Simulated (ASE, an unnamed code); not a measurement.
**Σ19 (111) twist boundary in ZnCu (456 atoms): cost and accuracy of settings**

One fixed geometry of Σ19 (111) twist boundary in ZnCu (456 atoms) is solved on a ladder of settings. A setting counts as converged where the r.m.s. difference of forces stays under 1 % of the r.m.s. force.

Method: Kohn-Sham DFT, PBE, PAW (set soft_2), plane waves, in the unnamed code.

## Step 1: The starting structure

The cell holds 456 atoms: 228 Cu and 228 Zn. Cell: a = 18.185 Å, b = 18.185 Å, c = 23.358 Å, α = 90.0°, β = 90.0°, γ = 120.0°. It derives from ZnCu (CsCl-type). CsCl-type ZnCu (a = 2.95 Å); two grains turned against each other by 46.83 deg about [111]; 1 x 1 coincidence cells, 2 lattice periods a grain, two boundaries a cell, upper grain shifted by [0, 0.524] of the boundary cell and opened by 1.46 Å, no atom removed; not relaxed, displaced by a Gaussian of 0.02 Å. Regions: lower grain, 228 atoms (114 Cu and 114 Zn); upper grain, 228 atoms (114 Cu and 114 Zn).

Limits known from the start: The host structure and its lattice constant were typed by rule, without a check against the phase diagram. Sampling is at Γ alone, for a cell whose shortest periodic width is 16 Å.

## Step 2: Plane-wave single point

The first run fixes the reference, at a cutoff of 420 eV.

Contents of input.yaml:

```yaml
crystal:
  lattice:
    - [18.18502, 0.0, 0.0]
    - [-9.09251, 15.74869, 0.0]
    - [0.0, 0.0, 23.3582]
  atoms:
    - { symbol: Cu, position: [0.05305, 0.63409, 0.00073] }
    - { symbol: Zn, position: [0.05118, 0.63033, 0.11016] }
    - { symbol: Cu, position: [0.15844, 0.89659, 0.0005] }
    - { symbol: Zn, position: [0.15522, 0.89476, 0.10867] }
    - { symbol: Cu, position: [0.03537, 0.75347, 0.07499] }
    - { symbol: Zn, position: [0.03451, 0.75366, 0.18234] }
    - { symbol: Cu, position: [0.01814, 0.87726, 0.1458] }
    - { symbol: Zn, position: [0.02006, 0.87921, 0.25423] }
    - { symbol: Cu, position: [0.99844, 0.00036, 0.99905] }
    - { symbol: Zn, position: [0.99953, 0.99891, 0.10927] }
    - { symbol: Cu, position: [0.10642, 0.26541, 0.00012] }
    - { symbol: Zn, position: [0.1062, 0.26483, 0.11088] }
    - { symbol: Cu, position: [0.2109, 0.5273, 0.99985] }
    - { symbol: Zn, position: [0.20883, 0.52576, 0.10977] }
    - { symbol: Cu, position: [0.08657, 0.38615, 0.07159] }
    - { symbol: Zn, position: [0.08889, 0.38568, 0.182] }
    - { symbol: Cu, position: [0.31603, 0.78836, 0.00047] }
    - { symbol: Zn, position: [0.31376, 0.78563, 0.10885] }
    - { symbol: Cu, position: [0.19225, 0.64894, 0.07383] }
    - { symbol: Zn, position: [0.19539, 0.65051, 0.18412] }
    - { symbol: Cu, position: [0.06979, 0.50787, 0.14644] }
    - { symbol: Zn, position: [0.07031, 0.50985, 0.256] }
    - { symbol: Cu, position: [0.3003, 0.91492, 0.07212] }
    - { symbol: Zn, position: [0.29945, 0.9134, 0.18178] }
    - { symbol: Cu, position: [0.17662, 0.77177, 0.14476] }
    - { symbol: Zn, position: [0.17383, 0.76986, 0.25463] }
    - { symbol: Cu, position: [0.05093, 0.62851, 0.21878] }
    - { symbol: Zn, position: [0.05223, 0.62818, 0.32873] }
    - { symbol: Cu, position: [0.15879, 0.89517, 0.21797] }
    - { symbol: Zn, position: [0.15913, 0.89621, 0.32809] }
    - { symbol: Cu, position: [0.03506, 0.75435, 0.29114] }
    - { symbol: Zn, position: [0.03599, 0.75504, 0.40068] }
    [... 418 atom lines left out ...]
    - { symbol: Cu, position: [0.98255, 0.38538, 0.7922] }
    - { symbol: Zn, position: [0.98262, 0.3864, 0.90043] }
    - { symbol: Cu, position: [0.96552, 0.24371, 0.86479] }
    - { symbol: Zn, position: [0.96482, 0.24491, 0.53692] }
    - { symbol: Cu, position: [0.8622, 0.40141, 0.86377] }
    - { symbol: Zn, position: [0.85964, 0.40142, 0.53764] }
kpoints:
  mp_grid: { grid: [1, 1, 1] }
hamiltonian:
  xc: pbe
scf:
  occupations: { method: fermi_dirac, width: 0.1 }
output:
  forces: true
  stress: true
  populations: intrinsic
  dos:
    method: { smearing: { sigma: 0.08 } }
    de: 0.1
    projected: { site_lists: { Cu: [Cu], Zn: [Zn] } }
  eigenvalues: true
  write_density: true
  write_potential: true
  volumetric_format: npy
  elf: true
```

Run with:

```console
$ dft run input.yaml --threads 32 --pin off --max-ram 143360MiB --backend cuda --events-out ev --progress --plain --runs-dir out
```

Numbers of over 12 decimals in the logs are rounded to 6 here.

Log:

```text
Engine: dft, aarch64-unknown-linux-gnu
Pseudopotentials: kind: paw
Pseudopotential: Cu, paw, valence charge 19, recommended cutoff 420 eV (normal), Cu.paw
Pseudopotential: Zn, paw, valence charge 12, recommended cutoff 420 eV (normal), Zn.paw
[... 5 lines on functional and potentials left out ...]
device memory: the entry about to start is reckoned to put 55.4 GiB on a device that reports 182.5 GiB free
GPU FFT provider: cuFFT
GPU libraries: cuBLAS 13.8.1, cuFFT 12.4.0, cuSOLVER 12.3.2
GPU matrix products: emulated (plane waves: as basis.precision tells), large ones in fixed point in workspaces of 1.00 GiB
Crystal: 456 atoms, lattice volume = 6689.561 Å³
Basis set: ecut = 420 eV, 130909 PW (Γ), exchange–correlation on 250×250×320 points (8 copies of the dense FFT grid, shifted against one another)
Bands: 4241, of which v1, the nominal top of the filled ones, is band 3534 counted from 1 (3533 counted from 0)
Symmetry: 1 space group operations
Space group: P1 (ITA 1), of the structure as read, at distance tolerance 1.9e-4 Å
k-points: 1
[... 5 lines on functional and potentials left out ...]
Initial density: superposition of atomic densities (neutral atoms: chi_scale 0, normalization atom), corrected by the library's trained network
Initial wavefunctions: pseudopotential atomic-orbital guess
GPU buffer pool allocated for 2500000 grid points (all kernels)
GPU transforms: local potential and band sums: pruned to the plane-wave sphere, on 125×125×160
Functional: x = pbe(κ = 0.804, μ = 0.219515), c = pbe(β = 0.066725)
SCF iter   1: F=—  HF=-2267246.632987 eV  |F-HF|=—  |Δ(HF+E_count)|=         —  Δρ=3.47e-3  dr2=2.54e0  ethr=1.77e-3  ⟨swp⟩=6.0  Hψ=16943  notcnv=0
preconditioner: auto → LDOS  [metal: Δε(μ)=0.043 eV  Ē_g=9.924 eV  σ=0.100 eV  W_gap=0.11  n_scr=2330 (ndim 8)  ℏωp=32.9 eV  f_vac=0.047  D(μ)=155.97/eV (n_scr^D=980)  β→1.0]
SCF iter   2: F=—  HF=-2267246.534675 eV  |F-HF|=—  |Δ(HF+E_count)|=   9.83e-2  Δρ=4.28e-3  dr2=9.49e-1  ethr=3.60e-5  ⟨swp⟩=2.0  Hψ=6028  notcnv=0  defer=143
SCF iter   3: F=—  HF=-2267246.413669 eV  |F-HF|=—  |Δ(HF+E_count)|=   1.21e-1  Δρ=2.14e-3  dr2=1.99e-1  ethr=1.34e-5  ⟨swp⟩=2.0  Hψ=7258  notcnv=0  defer=143
SCF iter   4: F=—  HF=-2267246.425645 eV  |F-HF|=—  |Δ(HF+E_count)|=   1.20e-2  Δρ=4.13e-4  dr2=1.33e-2  ethr=2.82e-6  ⟨swp⟩=2.0  Hψ=7032  notcnv=0  defer=143
SCF iter   5: F=—  HF=-2267246.333541 eV  |F-HF|=—  |Δ(HF+E_count)|=   9.21e-2  Δρ=2.57e-4  dr2=3.28e-3  ethr=1.88e-7  ⟨swp⟩=2.0  Hψ=7260  notcnv=0  defer=143
SCF iter   6: F=—  HF=-2267246.333433 eV  |F-HF|=—  |Δ(HF+E_count)|=   1.08e-4  Δρ=6.61e-5  dr2=2.55e-4  ethr=4.64e-8  ⟨swp⟩=2.0  Hψ=7273  notcnv=0  defer=143
SCF iter   7: F=—  HF=-2267246.408346 eV  |F-HF|=—  |Δ(HF+E_count)|=   7.49e-2  Δρ=3.25e-5  dr2=5.19e-5  ethr=3.61e-9  ⟨swp⟩=2.0  Hψ=7087  notcnv=0  defer=143
SCF iter   8: F=—  HF=-2267246.408378 eV  |F-HF|=—  |Δ(HF+E_count)|=   3.22e-5  Δρ=1.33e-5  dr2=1.22e-5  ethr=7.34e-10  ⟨swp⟩=2.0  Hψ=7097  notcnv=0  defer=143
SCF iter   9: F=—  HF=-2267246.408379 eV  |F-HF|=—  |Δ(HF+E_count)|=   8.76e-7  Δρ=6.11e-6  dr2=2.86e-6  ethr=1.73e-10  ⟨swp⟩=2.0  Hψ=6464  notcnv=0  defer=143
SCF iter  10: F=—  HF=-2267246.408379 eV  |F-HF|=—  |Δ(HF+E_count)|=   6.57e-8  Δρ=4.08e-6  dr2=9.27e-7  ethr=4.05e-11  ⟨swp⟩=2.0  Hψ=7128  notcnv=0  defer=143
SCF iter  11: F=-2267246.408379 eV  HF=-2267246.408379 eV  |F-HF|=4.52e-8  |Δ(HF+E_count)|=   3.24e-7  Δρ=9.15e-7  dr2=7.98e-8  ethr=1.41e-12  ⟨swp⟩=13.0  Hψ=36845  notcnv=0
SCF 1 converged in 11 iterations: F = -2267246.408379 eV  dr2 = 7.98e-8
  greatest PAW one-centre occupation: 1.000 electrons in one spin orbital (limit 2), on the Cu atom at site 84 (counted from 0), in its partial waves of l = 0
SCF converged after 11 iterations
Free energy (F): -2267246.408379 eV
Harris-Foulkes:  -2267246.408379 eV  (|F-HF|=4.52e-8)
Internal energy: -2267240.883761 eV  (E = F + TS)
E sigma→0 (E₀):  -2267243.646070 eV
Entropy (-TS):   -5.524618 eV (-12.115 meV/atom)
Fermi energy:    12.015510 eV
--- Per-component energies (eV) ---
  E_band       = -88601.020783
  E_kinetic    = 98172.687269
  E_local      = -1601425.342236  (includes V_loc(G=0)·N_el)
  E_nonlocal   = 228545.213537
  E_hartree    = 708716.050434
  E_xc         = -51680.454812
  E_vxc        = -38161.449112  (∫ρ·V_xc dr)
  E_paw        = -795635.003729  (= ΣΔE_a)
  E_vpaw       = -193164.341890  (= ΣTr[D̂ρ^β])
  E_aug_tail   = -0.010471  (compensation charges beyond the density's cutoff)
  E_ewald      = -853934.023753
  E_smearing   = -5.524618  (= −TS)
  E_closure    = -0.000000  (closes the sum)
  Σ components = -2267246.408379   (vs F -2267246.408379, Δ=0.00e0)
--- Forces (eV/Å), atoms counted from 1 ---
[... 456 lines of forces left out ...]
  max |Σ_I F_I| component: 8.24e-5 eV/Å
--- Stress (GPa, compression-positive) ---
       -0.442359       0.022795      -0.013628
        0.022795      -0.433289      -0.001734
       -0.013628      -0.001734      -2.688453
  P = ⅓ Tr σ = -1.1880 GPa (-11.880 kbar)
--- Band table (eV) ---
[... left out ...]
--- intrinsic populations: 456 sites ---
  site symbol       q [e]
[... 456 lines, one an atom, left out ...]
  spilling = 0.000000 (of n_electrons = 7068.000000)
```

Elapsed: 21 s, on 1 × NVIDIA GB200 with 32 threads of Arm Neoverse V2, shared host; peak memory 5.7 GiB.

That memory is the host's; the program planned up to 55.4 GiB on the GPU. Forces of this run were stored rounded, and per-atom blocks of the log weren't kept.

Numbers from this run:

- free energy: -2267246.4084 eV
- free energy per atom: -4972.0316 eV/atom
- SCF cycles: 11
- pressure: -1.188 GPa
- r.m.s. force component: 0.2174 eV/Å
- longest force: 0.9197 eV/Å
- Fermi energy: 12.02 eV
- levels partly filled by over 2 per cent: 68

The r.m.s. force component of 0.22 eV/Å and the pressure of -1.2 GPa set the scale for the differences below.

## Step 3: Functional r2SCAN (500 eV)

The meta-GGA r2SCAN uses the kinetic energy density as well as the density and its gradient. Besides, the cutoff goes from 420 to 500 eV.

This step: Kohn-Sham DFT, r2SCAN, PAW (set soft_2), plane waves (unnamed code).

input.yaml, the sections that differ from step 2:

```yaml
hamiltonian:
  xc: r2scan
output:
  forces: true
  stress: true
  populations: intrinsic
  dos:
    method: { smearing: { sigma: 0.1 } }
    de: 0.1
    projected: { site_lists: { Cu: [Cu], Zn: [Zn] } }
  eigenvalues: true
# crystal, kpoints, scf: as in step 2
```

Log:

```text
[...]
GPU FFT provider: cuFFT
GPU libraries: cuBLAS 13.8.1, cuFFT 12.4.0, cuSOLVER 12.3.2
[...]
Crystal: 456 atoms, lattice volume = 6689.561 Å³
Basis set: ecut = 500 eV, 169861 PW (Γ), exchange–correlation on 540×540×720 points (64 copies of the dense FFT grid, shifted against one another)
Bands: 4241, of which v1, the nominal top of the filled ones, is band 3534 counted from 1 (3533 counted from 0)
Symmetry: 1 space group operations
[...]
k-points: 1
[...]
GPU buffer pool allocated for 3280500 grid points (all kernels)
[...]
SCF iter   1: F=—  HF=-2270141.570345 eV  |F-HF|=—  |Δ(HF+E_count)|=         —  Δρ=3.12e-2  dr2=4.15e1  dr2_τ=4.86e-1  ethr=1.77e-3
[...]
SCF iter  13: F=—  HF=-2270134.677010 eV  |F-HF|=—  |Δ(HF+E_count)|=   2.41e-7  Δρ=2.35e-6  dr2=2.35e-7  dr2_τ=1.55e-9  ethr=1.41e-12
SCF iter  14: F=-2270134.677009 eV  HF=-2270134.677009 eV  |F-HF|=4.66e-9  |Δ(HF+E_count)|=   2.10e-7  Δρ=3.06e-7  dr2=9.99e-9  dr2_τ=1.19e-10  ethr=1.41e-12
SCF 1 converged in 14 iterations: F = -2270134.677009 eV  dr2 = 9.99e-9
[...]
SCF converged after 14 iterations
Free energy (F): -2270134.677009 eV
[...]
Internal energy: -2270129.339575 eV  (E = F + TS)
E sigma→0 (E₀):  -2270132.008292 eV
Entropy (-TS):   -5.337434 eV (-11.705 meV/atom)
Fermi energy:    11.842560 eV
[...]
Σ components = -2270134.677009   (vs F -2270134.677009, Δ=0.00e0)
--- Forces (eV/Å), atoms counted from 1 ---
[... 456 lines of forces left out ...]
  max |Σ_I F_I| component: 5.00e-5 eV/Å
--- Stress (GPa, compression-positive) ---
       -5.183839       0.022587      -0.012830
        0.022587      -5.176904      -0.001695
       -0.012830      -0.001695      -7.293783
  P = ⅓ Tr σ = -5.8848 GPa (-58.848 kbar)
--- Band table (eV) ---
[... left out ...]
--- intrinsic populations: 456 sites ---
  site symbol       q [e]
[... 456 lines, one an atom, left out ...]
  spilling = 0.000000 (of n_electrons = 7068.000000)
```

Wall time 33 s (1 × NVIDIA GB200 with 32 threads); peak memory 6.9 GiB; 84 s of CPU time.

That memory is the host's; the program planned up to 70 GiB on the GPU.

Forces differ from the reference by 56 meV/Å r.m.s., 26 % of their size; the pressure by -4.7 GPa. It took 33 s and 14 cycles; the reference's time can't be set against it, since the two runs asked for unlike analyses.

## Step 4: Support functions medium

With localised support functions most steps grow linearly with size, though the diagonalisation grows faster unless the density matrix is cut; this run measures error and cost at this size.

This step: Kohn-Sham DFT, PBE, PAW (set soft_2), localised support functions (medium) (unnamed code).

input.yaml, the sections that differ from step 3:

```yaml
hamiltonian:
  xc: pbe
scf:
  occupations: { method: fermi_dirac, width: 0.1 }
  eigensolver: { kind: { support_functions: { accuracy: medium } } }
  mixing: { beta: 0.2 }
  max_iter: 150
output:
  forces: true
  stress: true
  populations: true
  dos:
    method: { smearing: { sigma: 0.1 } }
    de: 0.1
    projected: { site_lists: { Cu: [Cu], Zn: [Zn] } }
  eigenvalues: true
# crystal, kpoints: as in step 3
```

Log:

```text
Warning: scf.eigensolver.kind.support_functions: disabling space-group detection — the functions' gradient is summed over unrotated k-points, so no spatial operation reduces the k-mesh or symmetrises the density; time reversal is kept, so that k and −k are solved as one point where they differ and the mesh holds both, and exact exchange and, on two spinor components, a DFT+U term hold to it where the run has them: [...]
settings of this run that can trade accuracy for cost: scf.eigensolver.kind.support_functions [...]
[...]
GPU FFT provider: cuFFT
GPU libraries: cuBLAS 13.8.1, cuFFT 12.4.0, cuSOLVER 12.3.2
[...]
Crystal: 456 atoms, lattice volume = 6689.561 Å³
Basis set: ecut = 420 eV, 130909 PW (Γ), exchange–correlation on 250×250×320 points (8 copies of the dense FFT grid, shifted against one another)
Bands: 4241, of which v1, the nominal top of the filled ones, is band 3534 counted from 1 (3533 counted from 0)
Symmetry: 1 space group operations
k-points: 1
[...]
GPU buffer pool allocated for 2500000 grid points (all kernels)
[...]
SCF iter   1: F=—  HF=-2266931.872972 eV  |F-HF|=—  |Δ(HF+E_count)|=         —  Δρ=1.73e-1  dr2=1.32e3  ethr=1.00e-1
[...]
SCF iter  22: F=—  HF=-2267247.060703 eV  |F-HF|=—  |Δ(HF+E_count)|=   2.67e-2  Δρ=2.09e-5  dr2=1.79e-5  ethr=3.07e-10
SCF iter  23: F=-2267247.084842 eV  HF=-2267247.084843 eV  |F-HF|=7.24e-7  |Δ(HF+E_count)|=   2.41e-2  Δρ=7.20e-6  dr2=2.64e-6  ethr=2.53e-10
SCF 1 converged in 23 iterations: F = -2267247.757880 eV  dr2 = 2.64e-6
[...]
output.dos: on the support functions the solved levels are converged up to 5.347 eV from the Fermi level, so that the curves end at 4.775 eV, below the run's highest bands: a larger scf.n_extra_bands or scf.max_iter (beside forces or a stress its default or more) can extend them
SCF converged after 23 iterations
Stability not checked: this state was not tested for a lower state beside it, because the mixer in use, unlike msr1, does not test its closes by its own steps (another_mixer; see scf.mixing.algorithm and scf.lower_state_search)
Free energy (F): -2267247.757880 eV
[...]
Internal energy: -2267242.237457 eV  (E = F + TS)
E sigma→0 (E₀):  -2267244.997668 eV
Entropy (-TS):   -5.520423 eV (-12.106 meV/atom)
Fermi energy:    12.013459 eV
[...]
Σ components = -2267247.757880   (vs F -2267247.757880, Δ=0.00e0)
--- Forces (eV/Å), atoms counted from 1 ---
[... 456 lines of forces left out ...]
  max |Σ_I F_I| component: 6.27e-2 eV/Å
--- Stress (GPa, compression-positive) ---
       -0.431014       0.017162      -0.013508
        0.017162      -0.428193      -0.001908
       -0.013509      -0.001908      -2.681451
  P = ⅓ Tr σ = -1.1802 GPa (-11.802 kbar)
--- Band table (eV) ---
[... left out ...]
--- Löwdin populations: 456 sites ---
  site symbol       q [e]
[... 456 lines, one an atom, left out ...]
  spilling = 0.021095 (of n_electrons = 7068.000000)
```

It took 49 s on 1 × NVIDIA GB200 with 32 threads; peak memory 5.6 GiB.

That memory is the host's; the program planned up to 18.2 GiB on the GPU.

The program notes that the band table was not solved further than the SCF left it, no search for missed states was made, the correction for the support functions is uncertain and it switched symmetry off.

Keys that differ from the reference: support_functions.accuracy = "medium", scf.max_iter = 150 and scf.mixing.beta = 0.2.

Forces differ from the reference by 2.0 meV/Å r.m.s., 0.91 % of their size, within a tolerance of 1 %; the energy by -3.0 meV/atom. It took 49 s and 23 cycles; the reference's time can't be set against it, since the two runs asked for unlike analyses.

## Step 5: Cutoff 250 eV

The basis is cut, and this run measures the price in accuracy. It goes from 420 to 250 eV.

This step: Kohn-Sham DFT, PBE, PAW (set soft_2), plane waves (unnamed code).

input.yaml, the sections that differ from step 4:

```yaml
scf:
  occupations: { method: fermi_dirac, width: 0.1 }
output:
  forces: true
  stress: true
  populations: true
  dos:
    method: { smearing: { sigma: 0.08 } }
    de: 0.1
    projected: { site_lists: { Cu: [Cu], Zn: [Zn] } }
  eigenvalues: true
basis:
  ecutwfc: "250 eV"
# crystal, kpoints, hamiltonian: as in step 4
```

Log:

```text
Warning: basis.ecutwfc = 250 eV is below the records' recommended 420 eV, and the density's cutoff is lower with it unless basis.ecutrho_ratio is high enough to keep the records' density cutoff: compare with a run at a higher cutoff
[...]
GPU FFT provider: cuFFT
GPU libraries: cuBLAS 13.8.1, cuFFT 12.4.0, cuSOLVER 12.3.2
[...]
Crystal: 456 atoms, lattice volume = 6689.561 Å³
Basis set: ecut = 250 eV, 60103 PW (Γ), exchange–correlation on 192×192×250 points (8 copies of the dense FFT grid, shifted against one another)
Bands: 4241, of which v1, the nominal top of the filled ones, is band 3534 counted from 1 (3533 counted from 0)
Symmetry: 1 space group operations
[...]
k-points: 1
[...]
GPU buffer pool allocated for 1152000 grid points (all kernels)
[...]
SCF iter   1: F=—  HF=-2266519.865040 eV  |F-HF|=—  |Δ(HF+E_count)|=         —  Δρ=3.39e-2  dr2=3.03e1  ethr=1.77e-3
[...]
SCF iter  13: F=-2266426.023022 eV  HF=-2266426.023022 eV  |F-HF|=2.14e-8  |Δ(HF+E_count)|=   5.96e-8  Δρ=1.02e-6  dr2=5.20e-8  ethr=1.41e-12
SCF 1 converged in 13 iterations: F = -2266426.023022 eV  dr2 = 5.20e-8
[...]
SCF converged after 13 iterations
Free energy (F): -2266426.023022 eV
[...]
Internal energy: -2266420.894995 eV  (E = F + TS)
E sigma→0 (E₀):  -2266423.459008 eV
Entropy (-TS):   -5.128028 eV (-11.246 meV/atom)
Fermi energy:    11.852897 eV
[...]
--- Forces (eV/Å), atoms counted from 1 ---
[... 456 lines of forces left out ...]
  max |Σ_I F_I| component: 6.70e-5 eV/Å
--- Stress (GPa, compression-positive) ---
       -0.285219       0.013221      -0.018184
        0.013221      -0.270199       0.002120
       -0.018184       0.002120      -2.529409
  P = ⅓ Tr σ = -1.0283 GPa (-10.283 kbar)
--- Band table (eV) ---
[... left out ...]
--- Löwdin populations: 456 sites ---
  site symbol       q [e]
[... 456 lines, one an atom, left out ...]
  spilling = 0.020292 (of n_electrons = 7068.000000)
```

Elapsed: 13 s, on 1 × NVIDIA GB200 with 32 threads; peak memory 3.7 GiB; 33 s of CPU time.

That memory is the host's; the program planned up to 30.4 GiB on the GPU.

The program notes that the cutoff lies under the one recommended for these potentials.

Forces differ from the reference by 44 meV/Å r.m.s., 20 % of their size, far over a tolerance of 1 %; the energy by +1799 meV/atom and the pressure by +0.16 GPa. The setting is coarser than the default on purpose.

(Continued in part 2 of 2.)

[Logs are printed without paths, hosts, clocks, repeated set-up lines and the standing remarks that a program may print on its own settings, such as how far it seeks lower states.]

[Hosts, paths, dates, database ids (printed as entryN), source tags and the programs' standing remarks are cut or masked in the printed files.]
